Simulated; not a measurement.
```json
{"subject": "Tc of VCuPt in the AlB2 type from its phonons", "lattice_ang": [[4.1743, -0.0, 0.0], [-2.0871, 3.615, -0.0], [0.0, 0.0, 2.5754]], "atoms": [["V", 1.0, 1.0, 0.0], ["Cu", 0.3333, 0.6667, 0.5], ["Pt", 0.6667, 0.3333, 0.5]], "method": "DFT LDA, scalar-relativistic, plane waves, PAW; PAW set soft_1", "program": "unnamed code", "settings_of_one_run": "cutoff 420 eV, 6×6×9 k-mesh, Methfessel-Paxton occupations, smearing width 0.2 eV, 18×18×20 scattering mesh, 3×3×3 q-mesh, PAW set soft 1", "cost": "8 runs, 38 min in all on 4 threads of Arm Neoverse V1, shared host (the runs of this entry)", "notes": "The structure was built from a prototype and need not be the compound’s stable phase. This run has no spin polarisation, although V can carry a moment. The program’s warnings: phonon interpolation lacks quadrupole term. No spin–orbit coupling, which matters for Pt. The structure is a hand-built model. By the run’s own test λ is not converged in the fine mesh: it moves by 4 % between the two finest. The run’s transport test calls it not converged in the mesh; ρ(300 K) moves by 8 % in the component that moves most. These meshes are coarse. The compound is a prototype filled by a generator; whether it can be made, and whether it orders so, was not tested. μ* is a typed number, phonons are harmonic, and spin fluctuations are left out; at μ* = 0.13 McMillan’s formula turns 1 % in λ into about 2.0 % in Tc.", "results": {"meshes": "q 3×3×3, k 6×6×9, scattering 18×18×20", "coupling_constant_lambda": "0.909", "log_mean_phonon_energy_omega_log": "13.6 meV", "allen_dynes_tc_at_mu_star_0p1": "9.96 K", "allen_dynes_tc_at_mu_star_0p13": "8.3 K", "anisotropic_eliashberg_tc_at_mu_star_0p1": "10.4 K", "anisotropic_eliashberg_tc_at_mu_star_0p13": "8.62 K"}}
```

[Logs are printed without paths, hosts, clocks, repeated set-up lines and the standing remarks that a program may print on its own settings, such as how far it seeks lower states.]

[Hosts, paths, dates, database ids (printed as entryN), source tags and the programs' standing remarks are cut or masked in the printed files.]
